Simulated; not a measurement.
**W(100) / 1 layer MgO / W(100): current against voltage**

How does W(100) / 1 layer MgO / W(100) conduct as the bias rises, and where does the voltage fall?

Program: an electronic-structure code. Level of theory: plane-wave DFT, PBE+D3(BJ), PAW files; relaxation of a short slab with its lowest layers held; PAW set soft_1, in the first sound run; inputs show where later runs differ. Results are calculated unless marked as measured.

## (1) The starting structure

The cell holds 10 atoms: 8 W, 1 O and 1 Mg. Its edges and angles: a = 3.165 Å, b = 3.165 Å, c = 28.995 Å, α = 90.0°, β = 90.0°, γ = 90.0°. It derives from MgO and W. Vacuum lies along c.

## (2) Relaxing the junction's middle

The distances at the junction aren't known in advance. A short slab of four layers a side finds them cheaply; its lowest layers are held. D3(BJ) dispersion is added in case the barrier binds weakly; it also acts between the metal's atoms, where it tends to overbind.

The input, input.yaml:

```yaml
crystal:
  lattice:
    - [3.1648, 0.0, 0.0]
    - [0.0, 3.1648, 0.0]
    - [0.0, 0.0, 28.9951971979]
  atoms:
    - { symbol: W, position: [0.5, 0.5, 0.2069308223] }
    - { symbol: W, position: [0.0, 0.0, 0.2615053779] }
    - { symbol: W, position: [0.5, 0.5, 0.3160799334] }
    - { symbol: W, position: [0.0, 0.0, 0.370654489] }
    - { symbol: O, position: [0.0, 0.0, 0.4482672944] }
    - { symbol: Mg, position: [0.5, 0.5, 0.4482672944] }
    - { symbol: W, position: [0.0, 0.0, 0.5258800999] }
    - { symbol: W, position: [0.5, 0.5, 0.5804546554] }
    - { symbol: W, position: [0.0, 0.0, 0.6350292109] }
    - { symbol: W, position: [0.5, 0.5, 0.6896037665] }
kpoints:
  mp_grid: { grid: [8, 8, 1] }
hamiltonian:
  xc: pbe
  dispersion: d3bj
  pseudopotentials: { kind: paw, paw: { folder: soft_1 } }
scf:
  occupations: { method: fermi_dirac, width: 0.1 }
relax:
  f_tol: 0.03
  max_steps: 80
  constraints: [{ sites: [0, 1] }]
output:
  write_potential: true
  write_density: true
  volumetric_format: npy
```

Started as:

```bash
$ dft run input.yaml --threads 8 --pin off --max-ram 15360MiB --backend cpu --events-out ev --progress --plain --runs-dir out
```

Numbers of over 12 decimals in the logs are rounded to 6 here.

The log of the run:

```text
Warning: crystal.symmetry: narrowed to the stabiliser of the relax constraints — unitary ops 16 → 8; lowered at sites 0, 1, 8, 9 (the operations that carried what is held of a site onto what its image site leaves free; the constrained walk keeps no symmetry that its constraints do not admit)
Engine: dft, aarch64-unknown-linux-gnu
Pseudopotentials: kind: paw
Pseudopotential: W, paw, valence charge 14, recommended cutoff 420 eV (normal), soft_1/W.paw
Pseudopotential: O, paw, valence charge 6, recommended cutoff 420 eV (normal), soft_1/O.paw
Pseudopotential: Mg, paw, valence charge 10, recommended cutoff 420 eV (normal), soft_1/Mg.paw
Functional definition: PBE
  parameter kappa = 0.804
  parameter beta = 0.066725
  exchange = pbe_x(kappa = kappa, mu = beta*pi^2/3)
  correlation = pbe_c(beta = beta)
Crystal: 10 atoms, lattice volume = 290.415 Å³
Basis set: ecut = 420 eV, 5673 PW (Γ), exchange–correlation on 48×48×400 points (8 copies of the dense FFT grid, shifted against one another)
Bands: 77, of which v1, the nominal top of the filled ones, is band 64 counted from 1 (63 counted from 0)
Symmetry: 8 space group operations
k-points: 15 of 64
Non-local potential: W, projectors of the file, l = 0: 3, l = 1: 2, l = 2: 2, l = 3: 1
Non-local potential: O, projectors of the file, l = 0: 2, l = 1: 2, l = 2: 1
Non-local potential: Mg, projectors of the file, l = 0: 3, l = 1: 2, l = 2: 1
PAW form: soft (Blöchl's): semilocal exchange-correlation on the pseudo side does not see the compensation charge
PAW one-centre angular grid: W, 590 points (default); XC on 64 Gauss nodes
PAW one-centre angular grid: O, 110 points (default); XC on 64 Gauss nodes
PAW one-centre angular grid: Mg, 110 points (default); XC on 64 Gauss nodes
Initial density: superposition of atomic densities (neutral atoms: chi_scale 0, normalization atom)
Initial wavefunctions: pseudopotential atomic-orbital guess
Functional: x = pbe(κ = 0.804, μ = 0.219515), c = pbe(β = 0.066725)
SCF iter   1: F=—  HF=-85583.421648 eV  |F-HF|=—  |Δ(HF+E_count)|=         —  Δρ=6.35e-2  dr2=6.55e1  ethr=3.10e-3  ⟨swp⟩=8.4  Hψ=5053  notcnv=0
preconditioner: auto → LDOS  [metal: Δε(μ)=0.036 eV  Ē_g=5.262 eV  σ=0.100 eV  W_gap=0.09  n_scr=72 (ndim 8)  ℏωp=16.0 eV  f_vac=0.392  D(μ)=7.27/eV (n_scr^D=46)  β→1.0]
SCF iter   2: F=—  HF=-85580.613012 eV  |F-HF|=—  |Δ(HF+E_count)|=    2.81e0  Δρ=5.07e-2  dr2=9.29e1  ethr=3.10e-3  ⟨swp⟩=5.7  Hψ=3432  notcnv=0  defer=3
SCF iter   3: F=—  HF=-85577.153451 eV  |F-HF|=—  |Δ(HF+E_count)|=    3.46e0  Δρ=9.14e-3  dr2=1.52e0  ethr=3.10e-3  ⟨swp⟩=5.0  Hψ=2778  notcnv=0  defer=8
SCF iter   4: F=—  HF=-85577.052336 eV  |F-HF|=—  |Δ(HF+E_count)|=   1.01e-1  Δρ=2.99e-3  dr2=1.01e-1  ethr=1.18e-3  ⟨swp⟩=2.7  Hψ=1646  notcnv=0  defer=5
SCF iter   5: F=—  HF=-85577.044799 eV  |F-HF|=—  |Δ(HF+E_count)|=   7.54e-3  Δρ=1.13e-3  dr2=4.55e-2  ethr=7.91e-5  ⟨swp⟩=2.4  Hψ=1624  notcnv=0  defer=5
SCF iter   6: F=—  HF=-85577.044638 eV  |F-HF|=—  |Δ(HF+E_count)|=   1.61e-4  Δρ=3.87e-4  dr2=5.86e-3  ethr=3.55e-5  ⟨swp⟩=1.1  Hψ=1152  notcnv=0  defer=5
SCF iter   7: F=—  HF=-85577.044274 eV  |F-HF|=—  |Δ(HF+E_count)|=   3.64e-4  Δρ=8.43e-5  dr2=3.22e-5  ethr=4.58e-6  ⟨swp⟩=1.9  Hψ=1560  notcnv=0  defer=5
SCF iter   8: F=-85577.044288 eV  HF=-85577.044292 eV  |F-HF|=3.49e-6  |Δ(HF+E_count)|=   1.73e-5  Δρ=2.76e-5  dr2=6.89e-6  ethr=1.76e-8  ⟨swp⟩=14.2  Hψ=12331  notcnv=0
SCF 1 converged in 8 iterations: F = -85577.044288 eV  dr2 = 6.89e-6
  greatest PAW one-centre occupation: 1.000 electrons in one spin orbital (limit 2), on the Mg atom at site 5 (counted from 0), in its partial waves of l = 0
relax step   1: F+E_penalty+E_count = -85577.04428807 eV  Δ(F+E_penalty+E_count) = +0.000e0 eV  max|allowed force component| = 1.742e0 eV/Å  Δτ_max = 0.0000 Å  (8 SCF iters, dr2 threshold 2.25e-5 eV, accepted)
Initial density: handed on by an earlier stage of this run
Initial wavefunctions: those handed on with the density
SCF iter   1: F=—  HF=-85577.605105 eV  |F-HF|=—  |Δ(HF+E_count)|=         —  Δρ=1.68e-2  dr2=5.95e0  ethr=3.10e-3  ⟨swp⟩=6.0  Hψ=2975  notcnv=0
preconditioner: auto → LDOS  [metal: Δε(μ)=0.007 eV  Ē_g=5.426 eV  σ=0.100 eV  W_gap=0.02  n_scr=72 (ndim 8)  ℏωp=16.3 eV  f_vac=0.404  D(μ)=10.51/eV (n_scr^D=82)  β→1.0]
SCF iter   2: F=—  HF=-85577.468733 eV  |F-HF|=—  |Δ(HF+E_count)|=   1.36e-1  Δρ=6.21e-3  dr2=4.00e-1  ethr=3.10e-3  ⟨swp⟩=2.3  Hψ=1854  notcnv=0
SCF iter   3: F=—  HF=-85577.435616 eV  |F-HF|=—  |Δ(HF+E_count)|=   3.31e-2  Δρ=2.62e-3  dr2=6.88e-2  ethr=3.12e-4  ⟨swp⟩=2.3  Hψ=1996  notcnv=0  defer=1
SCF iter   4: F=—  HF=-85577.424457 eV  |F-HF|=—  |Δ(HF+E_count)|=   1.12e-2  Δρ=6.00e-4  dr2=2.47e-3  ethr=5.38e-5  ⟨swp⟩=2.9  Hψ=1960  notcnv=0
SCF iter   5: F=—  HF=-85577.424268 eV  |F-HF|=—  |Δ(HF+E_count)|=   1.89e-4  Δρ=2.86e-4  dr2=5.80e-4  ethr=1.93e-6  ⟨swp⟩=2.3  Hψ=1580  notcnv=0
SCF iter   6: F=—  HF=-85577.424261 eV  |F-HF|=—  |Δ(HF+E_count)|=   7.12e-6  Δρ=1.02e-4  dr2=9.09e-5  ethr=7.81e-8  ⟨swp⟩=12.5  Hψ=11775  notcnv=0
SCF iter   7: F=-85577.424257 eV  HF=-85577.424257 eV  |F-HF|=9.39e-8  |Δ(HF+E_count)|=   3.46e-6  Δρ=2.21e-5  dr2=1.84e-6  ethr=7.10e-8  ⟨swp⟩=13.3  Hψ=11656  notcnv=0
SCF 2 converged in 7 iterations: F = -85577.424257 eV  dr2 = 1.84e-6
relax step   2: F+E_penalty+E_count = -85577.42425723 eV  Δ(F+E_penalty+E_count) = -3.800e-1 eV  max|allowed force component| = 1.468e0 eV/Å  Δτ_max = 0.1947 Å  (7 SCF iters, dr2 threshold 1.00e-4 eV, accepted)
SCF iter   1: F=—  HF=-85577.792000 eV  |F-HF|=—  |Δ(HF+E_count)|=         —  Δρ=1.69e-2  dr2=1.08e1  ethr=3.10e-3  ⟨swp⟩=5.6  Hψ=2888  notcnv=0
preconditioner: auto → LDOS  [metal: Δε(μ)=0.031 eV  Ē_g=5.487 eV  σ=0.100 eV  W_gap=0.08  n_scr=72 (ndim 8)  ℏωp=16.3 eV  f_vac=0.409  D(μ)=9.77/eV (n_scr^D=74)  β→1.0]
SCF iter   2: F=—  HF=-85577.591140 eV  |F-HF|=—  |Δ(HF+E_count)|=   2.01e-1  Δρ=3.62e-3  dr2=1.20e-1  ethr=3.10e-3  ⟨swp⟩=2.0  Hψ=1426  notcnv=0
SCF iter   3: F=—  HF=-85577.589979 eV  |F-HF|=—  |Δ(HF+E_count)|=   1.16e-3  Δρ=1.89e-3  dr2=5.29e-2  ethr=9.41e-5  ⟨swp⟩=2.9  Hψ=2134  notcnv=0
SCF iter   4: F=—  HF=-85577.584295 eV  |F-HF|=—  |Δ(HF+E_count)|=   5.68e-3  Δρ=3.88e-4  dr2=1.52e-3  ethr=4.14e-5  ⟨swp⟩=2.1  Hψ=1491  notcnv=0
SCF iter   5: F=—  HF=-85577.584201 eV  |F-HF|=—  |Δ(HF+E_count)|=   9.42e-5  Δρ=1.33e-4  dr2=2.27e-4  ethr=1.19e-6  ⟨swp⟩=2.1  Hψ=1575  notcnv=0
SCF iter   6: F=-85577.584175 eV  HF=-85577.584193 eV  |F-HF|=1.81e-5  |Δ(HF+E_count)|=   7.59e-6  Δρ=4.56e-5  dr2=2.52e-5  ethr=7.81e-8  ⟨swp⟩=12.1  Hψ=11500  notcnv=0
SCF 3 converged in 6 iterations: F = -85577.584175 eV  dr2 = 2.52e-5
relax step   3: F+E_penalty+E_count = -85577.58417523 eV  Δ(F+E_penalty+E_count) = -1.599e-1 eV  max|allowed force component| = 7.137e-1 eV/Å  Δτ_max = 0.1943 Å  (6 SCF iters, dr2 threshold 1.00e-4 eV, accepted)
[...]
relax step   4: F+E_penalty+E_count = -85577.72175437 eV  Δ(F+E_penalty+E_count) = -1.376e-1 eV  max|allowed force component| = 3.095e-1 eV/Å  Δτ_max = 0.1947 Å  (6 SCF iters, dr2 threshold 1.00e-4 eV, accepted)
[...]
relax step   5: F+E_penalty+E_count = -85577.78282380 eV  Δ(F+E_penalty+E_count) = -6.107e-2 eV  max|allowed force component| = 1.536e-1 eV/Å  Δτ_max = 0.1941 Å  (7 SCF iters, dr2 threshold 1.80e-5 eV, accepted)
[...]
relax step   6: F+E_penalty+E_count = -85577.79031499 eV  Δ(F+E_penalty+E_count) = -7.491e-3 eV  max|allowed force component| = 4.260e-2 eV/Å  Δτ_max = 0.0655 Å  (6 SCF iters, dr2 threshold 4.44e-6 eV, accepted)
SCF iter   1: F=—  HF=-85577.790782 eV  |F-HF|=—  |Δ(HF+E_count)|=         —  Δρ=4.27e-4  dr2=3.54e-3  ethr=4.28e-5  ⟨swp⟩=1.7  Hψ=1558  notcnv=0  defer=1
preconditioner: auto → LDOS  [metal: Δε(μ)=0.007 eV  Ē_g=5.658 eV  σ=0.100 eV  W_gap=0.02  n_scr=72 (ndim 8)  ℏωp=16.3 eV  f_vac=0.421  D(μ)=9.77/eV (n_scr^D=74)  β→1.0]
SCF iter   2: F=—  HF=-85577.790672 eV  |F-HF|=—  |Δ(HF+E_count)|=   1.10e-4  Δρ=1.32e-4  dr2=1.93e-4  ethr=2.76e-6  ⟨swp⟩=1.4  Hψ=1341  notcnv=0  defer=1
SCF iter   3: F=—  HF=-85577.790656 eV  |F-HF|=—  |Δ(HF+E_count)|=   1.60e-5  Δρ=5.62e-5  dr2=4.40e-5  ethr=1.51e-7  ⟨swp⟩=2.5  Hψ=1868  notcnv=0  defer=1
SCF iter   4: F=—  HF=-85577.790463 eV  |F-HF|=—  |Δ(HF+E_count)|=   1.93e-4  Δρ=1.48e-5  dr2=1.86e-6  ethr=3.44e-8  ⟨swp⟩=2.1  Hψ=1608  notcnv=0  defer=1
SCF iter   5: F=—  HF=-85577.790463 eV  |F-HF|=—  |Δ(HF+E_count)|=   1.34e-8  Δρ=4.85e-6  dr2=2.84e-7  ethr=1.45e-9  ⟨swp⟩=2.1  Hψ=1808  notcnv=0  defer=1
SCF iter   6: F=-85577.790463 eV  HF=-85577.790463 eV  |F-HF|=5.37e-9  |Δ(HF+E_count)|=   3.84e-8  Δρ=1.57e-6  dr2=1.90e-8  ethr=7.81e-11  ⟨swp⟩=11.0  Hψ=8765  notcnv=0
SCF 7 converged in 6 iterations: F = -85577.790463 eV  dr2 = 1.90e-8
relax step   7: F+E_penalty+E_count = -85577.79046328 eV  Δ(F+E_penalty+E_count) = -1.483e-4 eV  max|allowed force component| = 2.077e-2 eV/Å  Δτ_max = 0.0044 Å  (6 SCF iters, accepted)
NSCF: frozen V_eff on 15 k-points
the band table was solved once a step of the walk had ended and its energy, with any forces and stress, was formed, with the checks that follow a solve (5126 applications of the Hamiltonian). They found nothing against the state; the energy, forces and stress were not computed again (output.eigenvalues in the input reference)
WARN: The output density's exchange-correlation potential varies sharply where the density is thin. Do not read a vacuum level from v_tot or v_xc, or from such a field of the output density. On a cell that repeats whose density bears no net charge and no dipole along the vacuum's axis use v_es (v_loc + v_h of the components); under efield.dipole_correction with no amplitude use v_es + v_field, which holds any externa [...]
SCF converged after 6 iterations
Free energy (F): -85577.790463 eV
Harris-Foulkes:  -85577.790463 eV  (|F-HF|=5.37e-9)
Internal energy: -85577.475947 eV  (E = F + TS)
E sigma→0 (E₀):  -85577.633205 eV
Entropy (-TS):   -0.314516 eV (-31.452 meV/atom)
Fermi energy:    8.539295 eV
--- Per-component energies (eV) ---
  E_band       = -2536.436811
  E_kinetic    = 3613.590886
  E_local      = -169111.408307  (includes V_loc(G=0)·N_el)
  E_nonlocal   = 47.900618
  E_hartree    = 83135.447902
  E_xc         = -2234.688586
  E_vxc        = -1969.607310  (∫ρ·V_xc dr)
  E_paw        = -69087.311406  (= ΣΔE_a)
  E_vpaw       = -1387.801533  (= ΣTr[D̂ρ^β])
  E_aug_tail   = 0.001780  (compensation charges beyond the density's cutoff)
  E_ewald      = 68063.814222
  E_disp       = -4.823056  (pairwise vdW)
  E_smearing   = -0.314516  (= −TS)
  E_closure    = 0.000000  (closes the sum)
  Σ components = -85577.790463   (vs F -85577.790463, Δ=0.00e0)
--- Forces (eV/Å), atoms counted from 1 ---
  atom   1  W     -0.00000000     0.00000000     1.92518967
  atom   2  W      0.00000000     0.00000000    -1.93229789
  atom   3  W     -0.00000000     0.00000000    -0.00358336
  atom   4  W     -0.00000000     0.00000000     0.02076772
  atom   5  O      0.00000000     0.00000000    -0.00733426
  atom   6  Mg     0.00000000     0.00000000    -0.00957111
  atom   7  W     -0.00000000     0.00000000     0.00149948
  atom   8  W      0.00000000     0.00000000    -0.00105286
  atom   9  W     -0.00000000     0.00000000     0.00409708
  atom  10  W      0.00000000     0.00000000     0.00218756
  max |Σ_I F_I| component: 9.80e-5 eV/Å
--- Band table (eV; the first three rows and the last of 15) ---
  k-point 0: bands = [... 60 lower, 8.2524, 8.2524, 8.2639, 8.3002, 8.4771, 8.4771, 8.7050, 9.1346, ... 9 higher]
  k-point 1: bands = [... 60 lower, 8.1822, 8.3623, 8.5036, 8.5396, 8.5456, 8.6937, 8.8890, 8.9081, ... 9 higher]
  k-point 2: bands = [... 60 lower, 7.8478, 8.0458, 8.2872, 8.2940, 8.4922, 8.5388, 9.2856, 9.3856, ... 9 higher]
  k-point 14: bands = [... 60 lower, 9.3902, 9.3902, 10.2778, 10.2778, 10.4989, 10.5502, 10.8675, 10.8675, ... 9 higher]
--- Relaxed structure (7 steps of the walk, 7 accepted, 0 SCFs on fresh bases) ---
  F+E_penalty+E_count = -85577.79046328 eV   max|allowed force component| = 2.077e-2 eV/Å
  atoms:
    - { symbol: W, position: [0.5, 0.5, 0.206931] }
    - { symbol: W, position: [0.0, 0.0, 0.26150537791] }
    - { symbol: W, position: [0.5, 0.5, 0.318439] }
    - { symbol: W, position: [0, 0.0, 0.367415] }
    - { symbol: O, position: [0, 0.0, 0.439079] }
    - { symbol: Mg, position: [0.5, 0.5, 0.438964] }
    - { symbol: W, position: [0, 0.0, 0.510632] }
    - { symbol: W, position: [0.5, 0.5, 0.558215] }
    - { symbol: W, position: [0, 0.0, 0.617724] }
    - { symbol: W, position: [0.5, 0.5, 0.664573] }
```

The job ended after 42 s (8 threads of Arm Neoverse V1, shared host; peak memory 1.3 GiB).

Relaxation path:

| step | energy less that of the first step (eV) | largest force component (eV/Å) |
| --- | --- | --- |
| 1 | 0.0000 | 1.7419 |
| 2 | -0.3800 | 1.4683 |
| 3 | -0.5399 | 0.7137 |
| 4 | -0.6775 | 0.3095 |
| 5 | -0.7385 | 0.1536 |
| 6 | -0.7460 | 0.0426 |
| 7 | -0.7462 | 0.0208 |

The atoms that moved most (Å):

| atom | dx | dy | dz | length |
| --- | --- | --- | --- | --- |
| W10 | 0.000 | 0.000 | -0.726 | 0.726 |
| W8 | 0.000 | 0.000 | -0.645 | 0.645 |
| W9 | 0.000 | 0.000 | -0.502 | 0.502 |
| W7 | 0.000 | 0.000 | -0.442 | 0.442 |
| Mg6 | 0.000 | 0.000 | -0.270 | 0.270 |
| O5 | 0.000 | 0.000 | -0.266 | 0.266 |
| W4 | 0.000 | 0.000 | -0.094 | 0.094 |
| W3 | 0.000 | 0.000 | 0.068 | 0.068 |

Numbers from this step:

```yaml
free_energy: -85577.7905 eV
energy_at_zero_smearing: -85577.6332 eV
fermi_energy: 8.539 eV
```

The largest force component on a free atom ends at 0.021 eV/Å, under the tolerance of 0.03, after 7 steps.

[end of part 1 of 2]

[Logs are printed without paths, hosts, clocks, repeated set-up lines and the standing remarks that a program may print on its own settings, such as how far it seeks lower states.]

[Hosts, paths, dates, database ids (printed as entryN), source tags and the programs' standing remarks are cut or masked in the printed files.]
